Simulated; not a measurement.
# 1T-CdI2 monolayer in a perpendicular field

What dipole does a perpendicular field induce in the 1T-CdI2 monolayer, and does the gap follow? A positive field points along +c.

Program: an electronic-structure code. Level of theory: plane-wave DFT, PBE-D3(BJ), built-in PAW (set soft_1); PAW set soft_1. Results are calculated unless marked as measured.

**1. The starting structure**

The cell holds 3 atoms: 2 I and 1 Cd. Its edges and angles: a = 4.330 Å, b = 4.330 Å, c = 35.823 Å, α = 90.0°, β = 90.0°, γ = 120.0°. Vacuum lies along c.

**2. Relaxation**

The starting cell is a guess, so the in-plane lattice and the atoms are relaxed first, with the slab cut off from its images along the normal.

input.yaml

```yaml
crystal:
  lattice:
    - [4.33, 0.0, 0.0]
    - [-2.165, 3.7498899984, 0.0]
    - [0.0, 0.0, 35.8229326579]
  atoms:
    - { symbol: I, position: [0.6666666667, 0.3333333333, 0.4661818216] }
    - { symbol: Cd, position: [0.0, 0.0, 0.5] }
    - { symbol: I, position: [0.3333333333, 0.6666666667, 0.5338181784] }
  periodic: [true, true, false]
kpoints:
  mp_grid: { grid: [12, 12, 1] }
hamiltonian:
  xc: pbe
  dispersion: d3bj
  pseudopotentials: { kind: paw, paw: { folder: soft_1 } }
scf:
  occupations: { method: fermi_dirac, width: 0.05 }
  convergence: { dr2_threshold: 1.0e-09 }
relax:
  f_tol: 0.004
  max_steps: 90
  cell: {}
output:
  write_potential: true
  write_density: true
  volumetric_format: npy
```

Launch:

```
dft run input.yaml --threads 2 --pin off --max-ram 3072MiB --backend cpu --events-out ev --progress --plain --runs-dir out
```

Numbers of over 12 decimals in the logs are rounded to 6 here.

Output:

```text
Warning: relax.cell: scf.convergence.dr2_threshold = 1e-9 eV is looser than the 1.94389585141e-10 eV advised for a relaxation that steers and ends on the stress (1e-10 eV for each atom of the cell: 3, times the square of relax.cell.stress_2d_tol = 0.05 N/m over 12.4 Å (the atoms' height at the walk's start and 5 Å past either face), 4.025e-2 GPa, over a crystal's default 0.05). What an SCF threshold leaves in a stress goes as its square root, and in the free energy as the threshold itself, and one threshold admits the most on a small cell: [figures from the program's tests cut] Set scf.convergence.dr2_threshold to 1.94389585141e-10 eV or tighter. [rest of the remark cut]
Engine: dft, x86_64-unknown-linux-gnu
Pseudopotentials: kind: paw
Pseudopotential: I, paw, valence charge 17, recommended cutoff 420 eV (normal), soft_1/I.paw
Pseudopotential: Cd, paw, valence charge 20, recommended cutoff 420 eV (normal), soft_1/Cd.paw
Functional definition: PBE
  parameter kappa = 0.804
  parameter beta = 0.066725
  exchange = pbe_x(kappa = kappa, mu = beta*pi^2/3)
  correlation = pbe_c(beta = beta)
Crystal: 3 atoms, lattice volume = 581.658 Å³
Basis set: ecut = 420 eV, 11417 PW (Γ), exchange–correlation on 60×60×480 points (8 copies of the dense FFT grid, shifted against one another)
Bands: 33, of which v1, the nominal top of the filled ones, is band 27 counted from 1 (26 counted from 0)
Symmetry: 12 space group operations
Space group: P-3m1 (ITA 164), of the structure as read, at distance tolerance 8.3e-5 Å
k-points: 19 of 144
Non-local potential: I, projectors of the file, l = 0: 2, l = 1: 2, l = 2: 2, l = 3: 1
Non-local potential: Cd, projectors of the file, l = 0: 3, l = 1: 2, l = 2: 2, l = 3: 1
PAW form: soft (Blöchl's): semilocal exchange-correlation on the pseudo side does not see the compensation charge
PAW one-centre angular grid: I, 590 points (default); XC on 64 Gauss nodes
PAW one-centre angular grid: Cd, 590 points (default); XC on 64 Gauss nodes
Initial density: superposition of atomic densities (neutral atoms: chi_scale 0, normalization atom)
Initial wavefunctions: pseudopotential atomic-orbital guess
Functional: x = pbe(κ = 0.804, μ = 0.219515), c = pbe(β = 0.066725)
iter 1 solved again at ethr=1.89e-3 eV; its pass at ethr=3.10e-3 eV (dr2=1.02e0 eV) is discarded
SCF iter   1: F=—  HF=-23281.944514 eV  |F-HF|=—  |Δ(HF+E_count)|=         —  Δρ=8.93e-3  dr2=1.02e0  ethr=1.89e-3  ⟨swp⟩=1.6  Hψ=5759  notcnv=0
preconditioner: auto → Resta (q_TF=auto, 1.836 Å⁻¹)  ε∞=1.5  [insulator: Δε(μ)=3.129 eV  Ē_g=11.420 eV  σ=0.050 eV  W_gap=1.00  n_scr=74 (ndim 8)  ℏωp=7.9 eV  f_vac=0.821  D(μ)=0.00/eV (n_scr^D=0)  ε∞_Penn≈1.5  vacuum switching on, ρ_ref=9.5e-3 e/Å³]
SCF iter   2: F=—  HF=-23281.626120 eV  |F-HF|=—  |Δ(HF+E_count)|=   3.18e-1  Δρ=4.46e-3  dr2=7.65e-2  ethr=1.89e-3  ⟨swp⟩=4.7  Hψ=1332  notcnv=0  defer=2
SCF iter   3: F=—  HF=-23281.607145 eV  |F-HF|=—  |Δ(HF+E_count)|=   1.90e-2  Δρ=1.60e-3  dr2=1.25e-2  ethr=1.42e-4  ⟨swp⟩=3.5  Hψ=1456  notcnv=0  defer=30
SCF iter   4: F=—  HF=-23281.606645 eV  |F-HF|=—  |Δ(HF+E_count)|=   5.00e-4  Δρ=4.21e-4  dr2=6.29e-4  ethr=2.31e-5  ⟨swp⟩=2.7  Hψ=1233  notcnv=0  defer=30
SCF iter   5: F=—  HF=-23281.606791 eV  |F-HF|=—  |Δ(HF+E_count)|=   1.47e-4  Δρ=8.41e-5  dr2=3.91e-5  ethr=1.16e-6  ⟨swp⟩=3.1  Hψ=1005  notcnv=0  defer=30
SCF iter   6: F=—  HF=-23281.606800 eV  |F-HF|=—  |Δ(HF+E_count)|=   9.25e-6  Δρ=2.60e-5  dr2=6.45e-6  ethr=7.25e-8  ⟨swp⟩=4.4  Hψ=1479  notcnv=0  defer=30
SCF iter   7: F=—  HF=-23281.606801 eV  |F-HF|=—  |Δ(HF+E_count)|=   3.76e-7  Δρ=7.80e-6  dr2=2.96e-7  ethr=1.19e-8  ⟨swp⟩=3.4  Hψ=1260  notcnv=0  defer=30
SCF iter   8: F=—  HF=-23281.606897 eV  |F-HF|=—  |Δ(HF+E_count)|=   9.58e-5  Δρ=1.44e-6  dr2=1.29e-8  ethr=5.48e-10  ⟨swp⟩=3.1  Hψ=1098  notcnv=0  defer=30
SCF iter   9: F=-23281.606897 eV  HF=-23281.606897 eV  |F-HF|=1.41e-9  |Δ(HF+E_count)|=   1.52e-8  Δρ=2.54e-7  dr2=2.47e-10  ethr=1.85e-12  ⟨swp⟩=13.7  Hψ=4861  notcnv=0
SCF 1 converged in 9 iterations: F = -23281.606897 eV  dr2 = 2.47e-10
  greatest PAW one-centre occupation: 1.000 electrons in one spin orbital (limit 2), on the Cd atom at site 1 (counted from 0), in its partial waves of l = 0
relax step   1: F+E_penalty+E_count = -23281.60689664 eV  Δ(F+E_penalty+E_count) = +0.000e0 eV  max|allowed force component| = 3.216e0 eV/Å  Δτ_max = 0.0000 Å  P = +7.845 N/m  Ω = 581.658 Å³  fix = [c, alpha, beta]  reactions: c +0.000 N/m  (9 SCF iters, accepted)
Crystal: 3 atoms, lattice volume = 589.039 Å³
Basis set: ecut = 420 eV, 11633 PW (Γ), exchange–correlation on 60×60×480 points (8 copies of the dense FFT grid, shifted against one another)
Initial density: handed on by an earlier stage of this run
Initial wavefunctions: those handed on with the density
iter 1 solved again at ethr=3.17e-5 eV; its pass at ethr=3.10e-3 eV (dr2=1.71e-2 eV) is discarded
SCF iter   1: F=—  HF=-23282.615498 eV  |F-HF|=—  |Δ(HF+E_count)|=         —  Δρ=1.98e-3  dr2=1.45e-2  ethr=3.17e-5  ⟨swp⟩=3.8  Hψ=4897  notcnv=0
preconditioner: auto → Resta (q_TF=auto, 1.832 Å⁻¹)  ε∞=1.5  [insulator: Δε(μ)=2.838 eV  Ē_g=11.562 eV  σ=0.050 eV  W_gap=1.00  n_scr=74 (ndim 8)  ℏωp=7.8 eV  f_vac=0.811  D(μ)=0.00/eV (n_scr^D=0)  ε∞_Penn≈1.5  vacuum switching on, ρ_ref=9.7e-3 e/Å³]
SCF iter   2: F=—  HF=-23282.615537 eV  |F-HF|=—  |Δ(HF+E_count)|=   3.95e-5  Δρ=9.53e-4  dr2=2.80e-3  ethr=2.69e-5  ⟨swp⟩=2.5  Hψ=886  notcnv=0
SCF iter   3: F=—  HF=-23282.616489 eV  |F-HF|=—  |Δ(HF+E_count)|=   9.52e-4  Δρ=2.57e-4  dr2=5.76e-4  ethr=5.19e-6  ⟨swp⟩=2.5  Hψ=1135  notcnv=0
SCF iter   4: F=—  HF=-23282.616466 eV  |F-HF|=—  |Δ(HF+E_count)|=   2.32e-5  Δρ=6.71e-5  dr2=1.82e-5  ethr=1.07e-6  ⟨swp⟩=3.5  Hψ=1097  notcnv=0
SCF iter   5: F=—  HF=-23282.616485 eV  |F-HF|=—  |Δ(HF+E_count)|=   1.90e-5  Δρ=2.89e-5  dr2=4.66e-6  ethr=3.37e-8  ⟨swp⟩=2.9  Hψ=1343  notcnv=0
SCF iter   6: F=—  HF=-23282.616578 eV  |F-HF|=—  |Δ(HF+E_count)|=   9.27e-5  Δρ=4.41e-6  dr2=8.82e-8  ethr=8.64e-9  ⟨swp⟩=2.9  Hψ=1291  notcnv=0
SCF iter   7: F=—  HF=-23282.616578 eV  |F-HF|=—  |Δ(HF+E_count)|=   4.14e-8  Δρ=1.28e-6  dr2=6.67e-9  ethr=1.63e-10  ⟨swp⟩=3.4  Hψ=1381  notcnv=0
SCF iter   8: F=-23282.616578 eV  HF=-23282.616578 eV  |F-HF|=3.46e-10  |Δ(HF+E_count)|=   1.49e-8  Δρ=2.53e-7  dr2=3.06e-10  ethr=1.85e-12  ⟨swp⟩=12.4  Hψ=4483  notcnv=0
SCF 2 converged in 8 iterations: F = -23282.616578 eV  dr2 = 3.06e-10
[...]
SCF iter   2: F=—  HF=-23282.999084 eV  |F-HF|=—  |Δ(HF+E_count)|=   1.73e-3  Δρ=9.77e-4  dr2=3.58e-3  ethr=3.26e-5  ⟨swp⟩=2.1  Hψ=805  notcnv=0
SCF iter   3: F=—  HF=-23282.999813 eV  |F-HF|=—  |Δ(HF+E_count)|=   7.29e-4  Δρ=2.88e-4  dr2=1.05e-3  ethr=6.63e-6  ⟨swp⟩=2.5  Hψ=1121  notcnv=0
SCF iter   4: F=—  HF=-23282.999659 eV  |F-HF|=—  |Δ(HF+E_count)|=   1.54e-4  Δρ=1.03e-4  dr2=4.50e-5  ethr=1.94e-6  ⟨swp⟩=3.7  Hψ=1096  notcnv=0
SCF iter   5: F=—  HF=-23282.999674 eV  |F-HF|=—  |Δ(HF+E_count)|=   1.52e-5  Δρ=3.87e-5  dr2=8.11e-6  ethr=8.33e-8  ⟨swp⟩=3.1  Hψ=1108  notcnv=0
SCF iter   6: F=—  HF=-23282.999664 eV  |F-HF|=—  |Δ(HF+E_count)|=   1.01e-5  Δρ=6.90e-6  dr2=3.53e-7  ethr=1.50e-8  ⟨swp⟩=3.2  Hψ=1276  notcnv=0  defer=1
SCF iter   7: F=—  HF=-23282.999769 eV  |F-HF|=—  |Δ(HF+E_count)|=   1.05e-4  Δρ=2.37e-6  dr2=2.23e-8  ethr=6.54e-10  ⟨swp⟩=3.5  Hψ=1283  notcnv=0  defer=3
SCF iter   8: F=—  HF=-23282.999769 eV  |F-HF|=—  |Δ(HF+E_count)|=   3.44e-8  Δρ=4.60e-7  dr2=1.66e-9  ethr=4.13e-11  ⟨swp⟩=3.0  Hψ=1119  notcnv=0  defer=3
SCF iter   9: F=-23282.999769 eV  HF=-23282.999769 eV  |F-HF|=7.28e-12  |Δ(HF+E_count)|=   1.56e-9  Δρ=1.60e-7  dr2=1.73e-10  ethr=1.85e-12  ⟨swp⟩=11.1  Hψ=4223  notcnv=0
SCF 3 converged in 9 iterations: F = -23282.999769 eV  dr2 = 1.73e-10
relax step   3: F+E_penalty+E_count = -23282.99976879 eV  Δ(F+E_penalty+E_count) = -3.832e-1 eV  max|allowed force component| = 4.550e-1 eV/Å  Δτ_max = 0.1987 Å  P = +0.200 N/m  Ω = 582.372 Å³  energy of the carried Pulay correction = -1.749e-5 eV  fix = [c, alpha, beta]  reactions: c +0.000 N/m  (9 SCF iters, accepted)
[...]
relax step   4: F+E_penalty+E_count = -23283.05089559 eV  Δ(F+E_penalty+E_count) = -5.113e-2 eV  max|allowed force component| = 3.676e-2 eV/Å  Δτ_max = 0.1022 Å  P = -0.281 N/m  Ω = 570.162 Å³  energy of the carried Pulay correction = +2.863e-4 eV  fix = [c, alpha, beta]  reactions: c -0.000 N/m  (8 SCF iters, accepted)
[...]
relax step   5: F+E_penalty+E_count = -23283.05391233 eV  Δ(F+E_penalty+E_count) = -3.017e-3 eV  max|allowed force component| = 2.354e-2 eV/Å  Δτ_max = 0.0221 Å  P = -0.218 N/m  Ω = 564.260 Å³  energy of the carried Pulay correction = +4.370e-4 eV  fix = [c, alpha, beta]  reactions: c -0.000 N/m  (7 SCF iters, accepted)
[...]
relax step   6: F+E_penalty+E_count = -23283.05487483 eV  Δ(F+E_penalty+E_count) = -9.625e-4 eV  max|allowed force component| = 2.441e-2 eV/Å  Δτ_max = 0.0017 Å  P = +0.028 N/m  Ω = 559.285 Å³  energy of the carried Pulay correction = +5.661e-4 eV  fix = [c, alpha, beta]  reactions: c +0.000 N/m  (6 SCF iters, accepted)
[...]
relax step   7: F+E_penalty+E_count = -23283.05501593 eV  Δ(F+E_penalty+E_count) = -1.411e-4 eV  max|allowed force component| = 5.213e-4 eV/Å  Δτ_max = 0.0056 Å  P = -0.003 N/m  Ω = 558.842 Å³  energy of the carried Pulay correction = +5.778e-4 eV  fix = [c, alpha, beta]  reactions: c -0.000 N/m  (6 SCF iters, accepted)
Initial wavefunctions: pseudopotential atomic-orbital guess (no wavefunctions were taken with the density)
iter 1 solved again at ethr=7.36e-7 eV; its pass at ethr=3.10e-3 eV (dr2=3.98e-4 eV) is discarded
SCF iter   1: F=—  HF=-23283.054628 eV  |F-HF|=—  |Δ(HF+E_count)|=         —  Δρ=2.23e-5  dr2=5.45e-7  ethr=7.36e-7  ⟨swp⟩=5.1  Hψ=6935  notcnv=0
eigensolver tolerance schedule: the retry pair's looser diagonalisation over-reported the residual by 728.55 of it (diagonalisation noise at 0.21 of the residual, at the tolerance the schedule requests for it); recorded, not acted on — ethr = c·dr2/N_el stays at c = 1.0e-1
preconditioner: auto → Resta (q_TF=auto, 1.848 Å⁻¹)  ε∞=1.5  [insulator: Δε(μ)=2.445 eV  Ē_g=11.240 eV  σ=0.050 eV  W_gap=1.00  n_scr=74 (ndim 8)  ℏωp=8.0 eV  f_vac=0.794  D(μ)=0.00/eV (n_scr^D=0)  ε∞_Penn≈1.5  vacuum switching on, ρ_ref=9.2e-3 e/Å³]
SCF iter   2: F=—  HF=-23283.054500 eV  |F-HF|=—  |Δ(HF+E_count)|=   1.27e-4  Δρ=9.95e-6  dr2=1.41e-7  ethr=1.01e-9  ⟨swp⟩=4.4  Hψ=1679  notcnv=0
SCF iter   3: F=—  HF=-23283.054501 eV  |F-HF|=—  |Δ(HF+E_count)|=   1.85e-7  Δρ=3.57e-6  dr2=1.42e-8  ethr=2.60e-10  ⟨swp⟩=3.6  Hψ=1358  notcnv=0
SCF iter   4: F=-23283.054501 eV  HF=-23283.054501 eV  |F-HF|=1.55e-9  |Δ(HF+E_count)|=   2.49e-8  Δρ=5.11e-7  dr2=3.87e-10  ethr=1.85e-12  ⟨swp⟩=26.9  Hψ=6083  notcnv=0
SCF 8 converged in 4 iterations: F = -23283.054501 eV  dr2 = 3.87e-10
relax step   8: F+E_penalty+E_count = -23283.05450061 eV  Δ(F+E_penalty+E_count) = +5.153e-4 eV  max|allowed force component| = 5.685e-4 eV/Å  Δτ_max = 0.0000 Å  P = -0.005 N/m  Ω = 558.842 Å³  fix = [c, alpha, beta]  reactions: c -0.000 N/m  stress off target by 4.99e-3 N/m on what of the cell is left free  SCF on the basis re-selected at this cell (its energy is not comparable with the rows above)  (4 SCF iters)
basis re-selected at this cell: Δ(F+E_penalty+E_count) = +5.153e-4 eV, ΔP = -0.002 N/m vs the last step (what re-selecting the basis moved, of the pressure what is left beyond the Pulay correction that the steps carried, after the strain that the cell walked since its last selection, with what the two solves' SCF thresholds leave and, on support functions, any second-order correction that the steps lacked; it is no m [...]
SCF converged after 4 iterations
Free energy (F): -23283.054501 eV
Harris-Foulkes:  -23283.054501 eV  (|F-HF|=1.55e-9)
Internal energy: -23283.054501 eV  (E = F + TS)
E sigma→0 (E₀):  -23283.054501 eV
Fermi energy:    -5.025618 eV
--- Per-component energies (eV) ---
  E_band       = -1929.513101
  E_kinetic    = 758.035458
  E_local      = -130775.103139  (includes V_loc(G=0)·N_el)
  E_nonlocal   = 351.302507
  E_hartree    = 64684.151618
  E_xc         = -371.819865
  E_vxc        = -417.353524  (∫ρ·V_xc dr)
  E_paw        = -13666.946554  (= ΣΔE_a)
  E_vpaw       = -1214.694906  (= ΣTr[D̂ρ^β])
  E_aug_tail   = -0.004646  (compensation charges beyond the density's cutoff)
  E_ewald      = 55738.076411
  E_disp       = -0.746291  (pairwise vdW)
  E_smearing   = -0.000000  (= −TS)
  E_closure    = -0.000000  (closes the sum)
  Σ components = -23283.054501   (vs F -23283.054501, Δ=0.00e0)
--- Forces (eV/Å), atoms counted from 1 ---
  atom   1  I      0.00000000     0.00000000    -0.00056853
  atom   2  Cd     0.00000000     0.00000000     0.00000000
  atom   3  I      0.00000000    -0.00000000     0.00056853
  max |Σ_I F_I| component: 0.00e0 eV/Å
--- 2D stress c σ (N/m, compression-positive) ---
       -0.004990       0.000000      -0.000000
        0.000000      -0.004990       0.000000
       -0.000000       0.000000      -0.000000
  P = ½ c Tr σ = -0.0050 N/m
--- Band table (eV; the first three rows and the last of 19) ---
  k-point 0: bands = [... 23 lower, -6.5587, -6.5587, -6.2817, -6.2817, -3.3999, -1.7288 (-1.7288°), -0.4081 (-0.4091°), -0.3220, ... 2 higher]
  k-point 1: bands = [... 23 lower, -6.8585, -6.6581, -6.4918, -6.2786, -3.1963, -1.4388 (-1.4388°), -0.4921 (-0.4923°), -0.3547 (-0.3555°), ... 2 higher]
  k-point 2: bands = [... 23 lower, -7.0730, -6.9602, -6.8824, -6.3055, -2.9200, -1.1223 (-1.1223°), -0.4579 (-0.4580°), -0.2108 (-0.2112°), ... 2 higher]
  k-point 18: bands = [... 23 lower, -8.5785, -8.3059, -6.9095, -6.9095, -3.2129, -0.2035, -0.2035, 1.2964, ... 2 higher]
  ° read free of the cell's end (the report's vacuum.weakly_bound_levels)
--- Relaxed structure (7 steps of the walk, 7 accepted, 1 SCFs on fresh bases) ---
  F+E_penalty+E_count = -23283.05450061 eV   max|allowed force component| = 5.685e-4 eV/Å   (the final SCF, on the basis selected at the relaxed cell)
  cell:  # Å, volume = 558.8417 Å³
    - [4.244226, 0, 0]
    - [-2.122113, 3.675608, 0]
    - [0, 0, 35.8229326579]
  atoms:
    - { symbol: I, position: [0.666667, 0.333333, 0.451508] }
    - { symbol: Cd, position: [0, 0, 0.500000] }
    - { symbol: I, position: [0.333333, 0.666667, 0.548492] }
```

Wall time 47 s (2 threads of Intel Xeon 6975P-C (Granite Rapids), shared host); peak memory 0.9 GiB.

The steps of the relaxation:

| step | energy less that of the first step (eV) | largest force component (eV/Å) | volume (Å³) |
| --- | --- | --- | --- |
| 1 | 0.0000 | 3.2162 | 581.66 |
| 2 | -1.0097 | 1.5892 | 589.04 |
| 3 | -1.3929 | 0.4550 | 582.37 |
| 4 | -1.4440 | 0.0368 | 570.16 |
| 5 | -1.4470 | 0.0235 | 564.26 |
| 6 | -1.4480 | 0.0244 | 559.29 |
| 7 | -1.4481 | 0.0005 | 558.84 |
| 8* | -1.4476 | 0.0006 | 558.84 |

Relaxation steps marked * repeat the geometry before them on a plane-wave basis chosen anew for their cell, so energy and pressure can jump there.

Forces are held to the 12 operations that the run works with; a distortion that breaks them can't arise in this run.

| cell as run | before | after | change |
| --- | --- | --- | --- |
| a (Å) | 4.330 | 4.244 | -2.0 % |
| b (Å) | 4.330 | 4.244 | -2.0 % |

The atoms that moved most (Å, along periodic axes as changes of fractional coordinates times the final cell, across vacuum about the mean position):

| atom | dx | dy | dz | length |
| --- | --- | --- | --- | --- |
| I3 | 0.000 | 0.000 | 0.526 | 0.526 |
| I1 | 0.000 | 0.000 | -0.526 | 0.526 |

Final coordinates:

```xyz
3
Lattice="4.2442 0.0000 0.0000 -2.1221 3.6756 0.0000 0.0000 0.0000 35.8229" Properties=species:S:1:pos:R:3
I     2.1221    1.2252   16.1744
Cd    0.0000    0.0000   17.9115
I     0.0000    2.4504   19.6486
```

This step gave:

* gap on the k-mesh: 2.445 eV

The lattice constant a goes from 4.330 to 4.244 Å.

[end of part 1 of 2]

[Logs are printed without paths, hosts, clocks, repeated set-up lines and the standing remarks that a program may print on its own settings, such as how far it seeks lower states.]

[Hosts, paths, dates, database ids (printed as entryN), source tags and the programs' standing remarks are cut or masked in the printed files.]

[Maps of the electrostatic potential energy from the program leave out the sawtooth potential of an applied field or a dipole correction, so their vacuum need not be flat; planar profiles and work functions include it.]
